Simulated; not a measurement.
# Scatterers in a linear Rh chain, part 2 of 6

Aim: how strongly do single defects scatter electrons in this chain?

DFT PBE, plane waves, PAW; relaxation of a chain's period (the session's first sound run).

So far. Step 2 (Relaxing the period): The cell's length comes to 2.244 Å with an absolute moment of 0.36 μB a cell. That is -15 % against the start, more than a small adjustment.

## Step 3: The wire at its relaxed period

This step: DFT PBE, plane waves, PAW; channels and complex bands of a perfect chain.

At the relaxed period the Bloch states of the perfect chain are found at each energy: those that move forward count the open channels, and those that decay describe how a disturbance dies away inside the wire itself. An energy step of 0.035 eV is under the 0.039 eV that the program asks for its thermal average at 300 K.

Input file input.yaml:

```yaml
crystal:
  lattice:
    - [7.5, 0.0, 0.0]
    - [0.0, 7.5, 0.0]
    - [0.0, 0.0, 2.2441243486]
  atoms:
    - { symbol: Rh, position: [0.5, 0.5, 0.0], spin: 0.36 }
magnetization:
  spin_polarized: true
kpoints:
  mp_grid: { grid: [1, 1, 36] }
scf:
  occupations: { method: fermi_dirac, width: 0.05 }
hamiltonian:
  xc: pbe
output:
  transmission:
    e_range: [-2, 2]
    de: 0.035
    kmesh: [1, 1]
    reduced_basis: true
    leads: [[0, 0]]
```

The run is started by

```bash
> dft run input.yaml --threads 4 --pin off --max-ram 8192MiB --backend cpu --events-out ev --progress --plain --runs-dir out
```

Numbers of over 12 decimals in the logs are rounded to 6 here.

The program printed:

```text
[...]
Crystal: 1 atoms, lattice volume = 126.232 Å³
Basis set: ecut = 420 eV, 2463 PW (Γ)
Bands: 13, of which v1, the nominal top of the filled ones, is band 9 counted from 1 (8 counted from 0)
Symmetry: 16 space group operations
[...]
k-points: 19 of 36
[...]
Starting moments: Σ|m| = 0.36 μB on 1 of 1 site
[...]
SCF iter  10: F=-6399.676468 eV  HF=-6399.676468 eV  |F-HF|=9.09e-13  |Δ(HF+E_count)|=   1.09e-9  Δρ=3.12e-7 (↑2.38e-7 ↓3.12e-7)  dr2=5.67e-11  dr2_m=3.92e-11  M=0.196 μB ∫|m|=0.201 μB  ethr=2.05e-12  ⟨swp⟩=1.1  Hψ=1485  notcnv=0
SCF 1 converged in 10 iterations: F = -6399.676468 eV  dr2 = 5.67e-11
[...]
transmission: 6 of 36 steps passed
transmission: 9 of 36 steps passed
[...]
transmission: 36 of 36 steps passed
SCF converged after 10 iterations
Magnetization: 0.1961 μB (8.5981 up, 8.4019 down)
Absolute magnetization: 0.1971 μB (∫|ρ↑−ρ↓|, with the PAW one-centre terms)
[...]
Per-site moments (μB) at R_I (Å): [(0.148518, 0.925701)]
Free energy (F): -6399.676468 eV
[...]
Internal energy: -6399.653705 eV  (E = F + TS)
E sigma→0 (E₀):  -6399.665087 eV
Entropy (-TS):   -0.022763 eV (-22.763 meV/atom)
Fermi energy:    -2.327521 eV
[...]
--- Band table (eV; the first three rows and the last of 38) ---
  k-point 0 ↑: bands = [... 5 lower, -3.7906, -3.7859, -3.3673, -1.0080, -1.0080, 0.8611, 0.8611, 2.6590]
  k-point 1 ↑: bands = [... 5 lower, -3.7817, -3.7771, -3.3475, -1.1098, -1.1098, 0.9419, 0.9419, 2.6814]
  k-point 2 ↑: bands = [... 5 lower, -3.7552, -3.7508, -3.2881, -1.3753, -1.3753, 1.1478, 1.1478, 2.7484]
  k-point 18 ↓: bands = [... 5 lower, -6.2967, -2.3022, -2.3000, -1.1278, 3.7713, 7.8485, 8.4529, 8.4529]
--- Transmission ---
  basis      : 497 plane waves across, 3 finite elements along
  points     : 1, standing for a mesh of 1 x 1
  filling    : by the input's occupations and mesh, since the crystals that have channels conduct as metals do. If one of these is a semiconductor, that mesh has misplaced its level
  energies   : 115 from -2.000000 to 1.990000 eV about the Fermi level, 0.035000 eV apart; the leads are filled to 0.000000 eV, and channels, transmission and decay are at -0.005000 eV
  crystal 0  : Rh1, at the sites [0, 0], period 2.2441 Å: whole cells are its period
    offset         : up to 0.0000 Å between an atom of the period and one for which it stands
    filled         : 9.6 meV over the level at which it is neutral
    channels       : 4.000000e0 up, 6.000000e0 down
    conductance    : 6.5240e14 S/m² at 300 K; may be off by some 0.0 % by where its bands' edges are placed, 1.4 % from the distance to neutral
```

It took 16 s on 4 threads of Intel Xeon Platinum 8259CL at 2.50GHz (Skylake/Cascade Lake), shared host; peak memory 0.49 GiB.

Reading the cycles: dr2 is the Hartree energy of the density residual (eV), the measure of convergence; HF is the Harris–Foulkes estimate of the energy, which meets the free energy F at convergence.

This step gave:

```
energy at zero smearing                                   : -6399.6651 eV
total moment                                              : 0.1961 μB
absolute moment                                           : 0.1971 μB
channels at the energy nearest the Fermi level, spin up   : 4
channels at the energy nearest the Fermi level, spin down : 6
conductance of the lead as this run defines it            : 4.736 G₀
band gap                                                  : 0 eV
```

Table of open channels of the lead by energy, zero at the Fermi level:

| energy (eV) | spin up | spin down |
| --- | --- | --- |
| -2.000 | 3 | 3 |
| -1.790 | 3 | 3 |
| -1.615 | 3 | 3 |
| -1.405 | 5 | 3 |
| -1.195 | 5 | 5 |
| -0.985 | 6 | 5 |
| -0.810 | 6 | 6 |
| -0.600 | 6 | 6 |
| -0.390 | 6 | 6 |
| -0.215 | 6 | 6 |
| -0.005 | 4 | 6 |
| 0.205 | 4 | 4 |
| 0.415 | 4 | 4 |
| 0.590 | 4 | 4 |
| 0.800 | 4 | 4 |
| 1.010 | 4 | 4 |
| 1.185 | 3 | 4 |
| 1.395 | 1 | 3 |
| 1.605 | 1 | 1 |
| 1.815 | 1 | 1 |

Spin up; the slowest values at each energy, most degenerate partners merged, listed up to 1.5 1/Å. The Im kz of the slowest decaying states by energy, zero at the Fermi level:

| energy (eV) | decay 1 (Å⁻¹) | decay 2 (Å⁻¹) | decay 3 (Å⁻¹) | decay 4 (Å⁻¹) |
| --- | --- | --- | --- | --- |
| -2.0000 | 0.544 | 0.577 | 0.581 | 1.34 |
| -1.7550 | 0.434 | 0.438 | 0.470 | 1.32 |
| -1.5100 | 0.178 | 0.187 | 0.380 | 1.29 |
| -1.2650 | 0.263 | 1.27 | 1.30 | 1.44 |
| -0.9850 | 1.24 | 1.27 | 1.41 | - |
| -0.7400 | 1.21 | 1.24 | 1.38 | - |
| -0.4950 | 1.19 | 1.22 | 1.36 | - |
| -0.2500 | 1.16 | 1.19 | 1.33 | - |
| -0.0050 | 0.282 | 0.283 | 1.14 | 1.16 |
| 0.2400 | 0.438 | 0.439 | 1.11 | 1.13 |
| 0.4850 | 0.540 | 0.540 | 1.08 | 1.10 |
| 0.7650 | 0.625 | 0.626 | 1.05 | 1.07 |
| 1.0100 | 0.684 | 0.685 | 1.02 | 1.04 |
| 1.2550 | 0.162 | 0.734 | 0.734 | 0.991 |
| 1.5000 | 0.0973 | 0.245 | 0.776 | 0.776 |
| 1.7450 | 0.140 | 0.304 | 0.812 | 0.813 |

Spin down; the slowest values at each energy, most degenerate partners merged, listed up to 1.5 1/Å. Table of Im kz of the slowest decaying states by energy, zero at the Fermi level:

| energy (eV) | decay 1 (Å⁻¹) | decay 2 (Å⁻¹) | decay 3 (Å⁻¹) | decay 4 (Å⁻¹) |
| --- | --- | --- | --- | --- |
| -2.000 | 0.565 | 0.648 | 0.653 | 1.34 |
| -1.790 | 0.505 | 0.550 | 0.556 | 1.32 |
| -1.615 | 0.448 | 0.448 | 0.455 | 1.31 |
| -1.405 | 0.265 | 0.275 | 0.369 | 1.29 |
| -1.195 | 0.266 | 1.26 | 1.29 | 1.43 |
| -0.985 | 0.0789 | 1.24 | 1.27 | 1.41 |
| -0.810 | 1.23 | 1.25 | 1.39 | - |
| -0.600 | 1.20 | 1.23 | 1.37 | - |
| -0.390 | 1.18 | 1.21 | 1.35 | - |
| -0.215 | 1.16 | 1.19 | 1.33 | - |
| -0.005 | 1.14 | 1.16 | 1.31 | 1.49 |
| 0.205 | 0.300 | 0.301 | 1.12 | 1.14 |
| 0.415 | 0.430 | 0.431 | 1.09 | 1.11 |
| 0.590 | 0.506 | 0.507 | 1.07 | 1.09 |
| 0.800 | 0.578 | 0.578 | 1.05 | 1.07 |
| 1.010 | 0.636 | 0.637 | 1.02 | 1.04 |
| 1.185 | 0.678 | 0.678 | 1.00 | 1.02 |
| 1.395 | 0.167 | 0.720 | 0.721 | 0.977 |
| 1.605 | 0.0996 | 0.238 | 0.758 | 0.758 |
| 1.815 | 0.136 | 0.291 | 0.790 | 0.791 |

Site moment by atom:

| atom | site moment (μB) |
| --- | --- |
| Rh1 | 0.149 |

By hand: the program gives 6.5240 × 10^14 S/m² over the cell's cross-section of 56.25 Å² = 5.625 × 10^-19 m², so one cell conducts 3.670 × 10^-4 S. Divided by G0 = 2e²/h = 7.748 × 10^-5 S this is 4.74 G0, a resistance of 2.72 kΩ.

At the computed energy nearest the Fermi level there are 4 spin-up and 6 spin-down channels, and the thermal average gives 4.74 G₀. The absolute moment is 0.20 μB here against 0.36 μB at the end of the relaxation, so the two runs did not end in the same magnetic state.

## Step 4: Relaxation of the scattering region, 14 atoms, defect SS set into the chain

This step: DFT PBE, plane waves, PAW; relaxation of a junction in a chain, ends held.

System of this step: linear Rh chain, SS set into the chain. The cell holds 14 atoms: 12 Rh and 2 S. Its edges and angles: a = 7.500 Å, b = 7.500 Å, c = 30.981 Å, α = 90.0°, β = 90.0°, γ = 90.0°. Regions: held atoms, 7 atoms (7 Rh); free atoms, 7 atoms (5 Rh and 2 S). Vacuum lies along a and b. The structure's axis is c.

7 atoms at the defect are free to relax, while 7 stay where the perfect chain has them, so that the ends still repeat as a lead.

Input file input.yaml:

```yaml
crystal:
  lattice:
    - [7.5, 0.0, 0.0]
    - [0.0, 7.5, 0.0]
    - [0.0, 0.0, 30.9812921833]
  atoms:
    - { symbol: Rh, position: [0.5, 0.5, 0.0], spin: 0.36 }
    - { symbol: Rh, position: [0.5, 0.5, 0.072434821], spin: 0.36 }
    - { symbol: Rh, position: [0.5, 0.5, 0.144869642], spin: 0.36 }
    - { symbol: Rh, position: [0.5, 0.5, 0.217304463], spin: 0.36 }
    - { symbol: Rh, position: [0.5, 0.5, 0.289739283], spin: 0.36 }
    - { symbol: Rh, position: [0.5, 0.5, 0.362174104], spin: 0.36 }
    - { symbol: Rh, position: [0.5, 0.5, 0.434608925], spin: 0.36 }
    - { symbol: Rh, position: [0.5, 0.5, 0.637825896], spin: 0.36 }
    - { symbol: Rh, position: [0.5, 0.5, 0.710260717], spin: 0.36 }
    - { symbol: Rh, position: [0.5, 0.5, 0.782695537], spin: 0.36 }
    - { symbol: Rh, position: [0.5, 0.5, 0.855130358], spin: 0.36 }
    - { symbol: Rh, position: [0.5, 0.5, 0.927565179], spin: 0.36 }
    - { symbol: S, position: [0.52, 0.5, 0.51034818] }
    - { symbol: S, position: [0.48, 0.5, 0.574903267] }
magnetization:
  spin_polarized: true
kpoints:
  mp_grid: { grid: [1, 1, 2] }
scf:
  occupations: { method: fermi_dirac, width: 0.05 }
hamiltonian:
  xc: pbe
relax:
  constraints: [{ sites: [0, 1, 2, 3, 9, 10, 11] }]
  f_tol: 0.03
  max_steps: 40
```

The program printed:

```text
[...]
Crystal: 14 atoms, lattice volume = 1742.698 Å³
Basis set: ecut = 420 eV, 34111 PW (Γ), exchange–correlation on 108×108×432 points (8 copies of the dense FFT grid, shifted against one another)
Bands: 133, of which v1, the nominal top of the filled ones, is band 108 counted from 1 (107 counted from 0)
Symmetry: 2 space group operations
[...]
k-points: 2
[...]
Starting moments: Σ|m| = 4.32 μB on 12 of 14 sites
[...]
SCF iter   1: F=—  HF=-78599.815561 eV  |F-HF|=—  |Δ(HF+E_count)|=         —  Δρ=1.87e-2 (↑1.87e-2 ↓1.24e-2)  dr2=6.85e0  dr2_m=3.40e-1  M=4.628 μB ∫|m|=4.715 μB  β_m=0.30  ethr=3.10e-3  ⟨swp⟩=6.0  Hψ=1977  notcnv=0  defer=2
[...]
SCF iter  13: F=-78599.960197 eV  HF=-78599.960198 eV  |F-HF|=1.11e-6  |Δ(HF+E_count)|=   5.18e-7  Δρ=3.32e-6 (↑1.70e-6 ↓3.32e-6)  dr2=1.20e-6  dr2_m=4.78e-8  M=2.482 μB ∫|m|=2.628 μB  ethr=8.20e-10  ⟨swp⟩=3.0  Hψ=1176  notcnv=0
SCF 1 converged in 13 iterations: F = -78599.960197 eV  dr2 = 1.20e-6
[...]
relax step   1: F+E_penalty+E_count = -78599.96019735 eV  Δ(F+E_penalty+E_count) = +0.000e0 eV  max|allowed force component| = 3.560e0 eV/Å  Δτ_max = 0.0000 Å  (13 SCF iters, dr2 threshold 2.25e-5 eV, accepted)
[...]
Starting moments: Σ|m| = 4.32 μB on 12 of 14 sites; this step starts from the density that it was given
[...]
SCF iter   8: F=-78600.331657 eV  HF=-78600.331665 eV  |F-HF|=7.64e-6  |Δ(HF+E_count)|=   1.12e-7  Δρ=1.03e-5 (↑6.62e-6 ↓1.03e-5)  dr2=8.71e-6  dr2_m=3.85e-7  M=2.330 μB ∫|m|=2.476 μB  ethr=1.29e-8  ⟨swp⟩=1.5  Hψ=1405  notcnv=0
SCF 2 converged in 8 iterations: F = -78600.331657 eV  dr2 = 8.71e-6
relax step   2: F+E_penalty+E_count = -78600.33165723 eV  Δ(F+E_penalty+E_count) = -3.715e-1 eV  max|allowed force component| = 1.037e0 eV/Å  Δτ_max = 0.1751 Å  (8 SCF iters, dr2 threshold 1.00e-4 eV, accepted)
SCF iter   1: F=—  HF=-78600.572376 eV  |F-HF|=—  |Δ(HF+E_count)|=         —  Δρ=5.71e-3 (↑5.71e-3 ↓4.89e-3)  dr2=4.81e-1  dr2_m=2.03e-2  M=2.167 μB ∫|m|=2.318 μB  β_m=0.30  ethr=1.48e-3  ⟨swp⟩=4.0  Hψ=1288  notcnv=0  defer=18
[...]
SCF iter   9: F=-78600.443480 eV  HF=-78600.443495 eV  |F-HF|=1.51e-5  |Δ(HF+E_count)|=   2.94e-7  Δρ=7.87e-6 (↑3.60e-6 ↓7.87e-6)  dr2=1.56e-5  dr2_m=2.15e-7  M=2.187 μB ∫|m|=2.340 μB  ethr=7.97e-9  ⟨swp⟩=2.0  Hψ=1454  notcnv=0
SCF 3 converged in 9 iterations: F = -78600.443480 eV  dr2 = 1.56e-5
relax step   3: F+E_penalty+E_count = -78600.44347979 eV  Δ(F+E_penalty+E_count) = -1.118e-1 eV  max|allowed force component| = 6.937e-1 eV/Å  Δτ_max = 0.2000 Å  (9 SCF iters, dr2 threshold 6.72e-5 eV, accepted)
[... from here on, the SCF cycles and remarks between the steps are left out ...]
relax step   4: F+E_penalty+E_count = -78600.53071514 eV  Δ(F+E_penalty+E_count) = -8.724e-2 eV  max|allowed force component| = 6.792e-1 eV/Å  Δτ_max = 0.1974 Å  (10 SCF iters, dr2 threshold 4.08e-5 eV, accepted)
relax step   5: F+E_penalty+E_count = -78600.63467891 eV  Δ(F+E_penalty+E_count) = -1.040e-1 eV  max|allowed force component| = 2.647e-1 eV/Å  Δτ_max = 0.1949 Å  (15 SCF iters, dr2 threshold 1.00e-4 eV, accepted)
relax step   6: F+E_penalty+E_count = -78600.68368092 eV  Δ(F+E_penalty+E_count) = -4.900e-2 eV  max|allowed force component| = 4.110e-1 eV/Å  Δτ_max = 0.1949 Å  (14 SCF iters, dr2 threshold 1.06e-5 eV, accepted)
relax step   7: F+E_penalty+E_count = -78600.70832993 eV  Δ(F+E_penalty+E_count) = -2.465e-2 eV  max|allowed force component| = 3.332e-1 eV/Å  Δτ_max = 0.0772 Å  (11 SCF iters, dr2 threshold 2.57e-5 eV, accepted)
relax step   8: F+E_penalty+E_count = -78600.71087083 eV  Δ(F+E_penalty+E_count) = -2.541e-3 eV  max|allowed force component| = 1.750e-1 eV/Å  Δτ_max = 0.1218 Å  (11 SCF iters, dr2 threshold 7.30e-5 eV, accepted)
relax step   9: F+E_penalty+E_count = -78600.68981326 eV  Δ(F+E_penalty+E_count) = +2.106e-2 eV  max|allowed force component| = 1.980e-1 eV/Å  Δτ_max = 0.2000 Å  (14 SCF iters, dr2 threshold 8.44e-6 eV, rejected (line search))
relax step  10: F+E_penalty+E_count = -78600.71838531 eV  Δ(F+E_penalty+E_count) = -7.514e-3 eV  max|allowed force component| = 3.883e-2 eV/Å  Δτ_max = 0.0627 Å  (17 SCF iters, accepted)
SCF iter   1: F=—  HF=-78600.723082 eV  |F-HF|=—  |Δ(HF+E_count)|=         —  Δρ=8.49e-4 (↑8.49e-4 ↓7.97e-4)  dr2=1.04e-2  dr2_m=4.33e-4  M=2.044 μB ∫|m|=2.205 μB  β_m=0.65  ethr=5.40e-5  ⟨swp⟩=3.2  Hψ=1031  notcnv=0  defer=18
[...]
SCF iter  14: F=-78600.719455 eV  HF=-78600.719455 eV  |F-HF|=1.63e-8  |Δ(HF+E_count)|=   2.18e-9  Δρ=3.78e-7 (↑1.86e-7 ↓3.78e-7)  dr2=1.74e-8  dr2_m=5.72e-10  M=2.061 μB ∫|m|=2.224 μB  ethr=1.57e-11  ⟨swp⟩=2.0  Hψ=1302  notcnv=0
SCF 11 converged in 14 iterations: F = -78600.719455 eV  dr2 = 1.74e-8
relax step  11: F+E_penalty+E_count = -78600.71945490 eV  Δ(F+E_penalty+E_count) = -1.070e-3 eV  max|allowed force component| = 2.831e-2 eV/Å  Δτ_max = 0.0329 Å  (14 SCF iters, accepted)
SCF converged after 14 iterations
Magnetization: 2.0608 μB (109.0304 up, 106.9696 down)
Absolute magnetization: 2.1959 μB (∫|ρ↑−ρ↓|, with the PAW one-centre terms)
[...]
Per-site moments (μB) at R_I (Å): [(0.206916, 0.925701), (0.146658, 0.925701), (0.102677, 0.925701), (0.117302, 0.925701), (0.085775, 0.947959), (0.091766, 0.947959), (0.029023, 0.908788), (0.134986, 0.893472), (0.190143, 0.948018), (0.080990, 0.925701), (0.106251, 0.925701), (0.204198, 0.925701), (-0.010347, 0.859786), (0.00144388, 0.859786)]
Free energy (F): -78600.719455 eV
[...]
Internal energy: -78600.443049 eV  (E = F + TS)
E sigma→0 (E₀):  -78600.581252 eV
Entropy (-TS):   -0.276406 eV (-19.743 meV/atom)
Fermi energy:    -2.431166 eV
[...]
--- Forces (eV/Å), atoms counted from 1 ---
  atom   1  Rh     0.08830059     0.00000000    -0.04165742
  atom   2  Rh    -0.14668870     0.00000000     0.28850332
  atom   3  Rh     0.31611039     0.00000000     0.07430160
  atom   4  Rh    -0.25301349     0.00000000     0.77206561
  atom   5  Rh     0.01483138     0.00000000     0.01856912
  atom   6  Rh    -0.00464359     0.00000000     0.00632217
  atom   7  Rh     0.00643675     0.00000000    -0.02831348
  atom   8  Rh    -0.01436060     0.00000000    -0.00735379
  atom   9  Rh     0.01319229     0.00000000     0.00004719
  atom  10  Rh     0.10304195     0.00000000    -0.65847900
  atom  11  Rh    -0.08360273     0.00000000    -0.50630884
  atom  12  Rh    -0.04334596     0.00000000     0.06796509
  atom  13  S     -0.00401625     0.00000000    -0.01075985
  atom  14  S      0.00774973     0.00000000     0.02511627
  max |Σ_I F_I| component: 1.80e-5 eV/Å
--- Relaxed structure (11 steps of the walk, 10 accepted, 0 SCFs on fresh bases) ---
  F+E_penalty+E_count = -78600.71945490 eV   max|allowed force component| = 2.831e-2 eV/Å
  atoms:
    - { symbol: Rh, position: [0.5, 0.5, 0.0] }
    - { symbol: Rh, position: [0.5, 0.5, 0.072435] }
    - { symbol: Rh, position: [0.5, 0.5, 0.144870] }
    - { symbol: Rh, position: [0.5, 0.5, 0.217304] }
    - { symbol: Rh, position: [0.580466, 0.5, 0.290463] }
    - { symbol: Rh, position: [0.503109, 0.5, 0.362237] }
    - { symbol: Rh, position: [0.539970, 0.5, 0.436474] }
    - { symbol: Rh, position: [0.546632, 0.5, 0.637944] }
    - { symbol: Rh, position: [0.438838, 0.5, 0.710007] }
    - { symbol: Rh, position: [0.5, 0.5, 0.782696] }
    - { symbol: Rh, position: [0.5, 0.5, 0.855130] }
    - { symbol: Rh, position: [0.5, 0.5, 0.927565] }
    - { symbol: S, position: [0.540573, 0.5, 0.507585] }
    - { symbol: S, position: [0.455317, 0.5, 0.571618] }
```

Wall time 4.4 min (4 threads); peak memory 3.7 GiB.

Step by step:

| step | energy less that of the first step (eV) | largest force component (eV/Å) |
| --- | --- | --- |
| 1 | 0.0000 | 3.5595 |
| 2 | -0.3715 | 1.0367 |
| 3 | -0.4833 | 0.6937 |
| 4 | -0.5705 | 0.6792 |
| 5 | -0.6745 | 0.2647 |
| 6 | -0.7235 | 0.4110 |
| 7 | -0.7481 | 0.3332 |
| 8 | -0.7507 | 0.1750 |
| 9 | -0.7296 | 0.1980 |
| 10 | -0.7582 | 0.0388 |
| 11 | -0.7593 | 0.0283 |

Relaxation step 9 was tried and not accepted.

The run keeps the 2 symmetry operations that it works with, so distortions that break them were not tested.

The atoms that moved most (Å):

| atom | dx | dy | dz | length |
| --- | --- | --- | --- | --- |
| Rh5 | 0.603 | 0.000 | 0.022 | 0.604 |
| Rh9 | -0.459 | 0.000 | -0.008 | 0.459 |
| Rh8 | 0.350 | 0.000 | 0.004 | 0.350 |
| Rh7 | 0.300 | 0.000 | 0.058 | 0.305 |
| S14 | -0.185 | 0.000 | -0.102 | 0.211 |
| S13 | 0.154 | 0.000 | -0.086 | 0.176 |
| Rh6 | 0.023 | 0.000 | 0.002 | 0.023 |

This step gave:

| Quantity | Value |
| --- | --- |
| energy at zero smearing | -78600.5813 eV |
| total moment | 2.061 μB |
| absolute moment | 2.196 μB |

Site moment by atom:

| atom | site moment (μB) |
| --- | --- |
| Rh1 | 0.207 |
| Rh2 | 0.147 |
| Rh3 | 0.103 |
| Rh4 | 0.117 |
| Rh5 | 0.086 |
| Rh6 | 0.092 |
| Rh7 | 0.029 |
| Rh8 | 0.135 |
| Rh9 | 0.190 |
| Rh10 | 0.081 |
| Rh11 | 0.106 |
| Rh12 | 0.204 |
| S13 | -0.010 |
| S14 | 0.001 |

The largest force component on a free atom ends at 0.028 eV/Å, under the limit of 0.03. The first S ends nearest to S at 2.08 Å and Rh at 2.20 Å. 2 atoms of the wire itself, hydrogen apart, moved by over 0.45 Å, up to 0.60 Å.

(Continued in part 3 of 6.)

[Logs are printed without paths, hosts, clocks, repeated set-up lines and the standing remarks that a program may print on its own settings, such as how far it seeks lower states.]

[Hosts, paths, dates, database ids (printed as entryN), source tags and the programs' standing remarks are cut or masked in the printed files.]
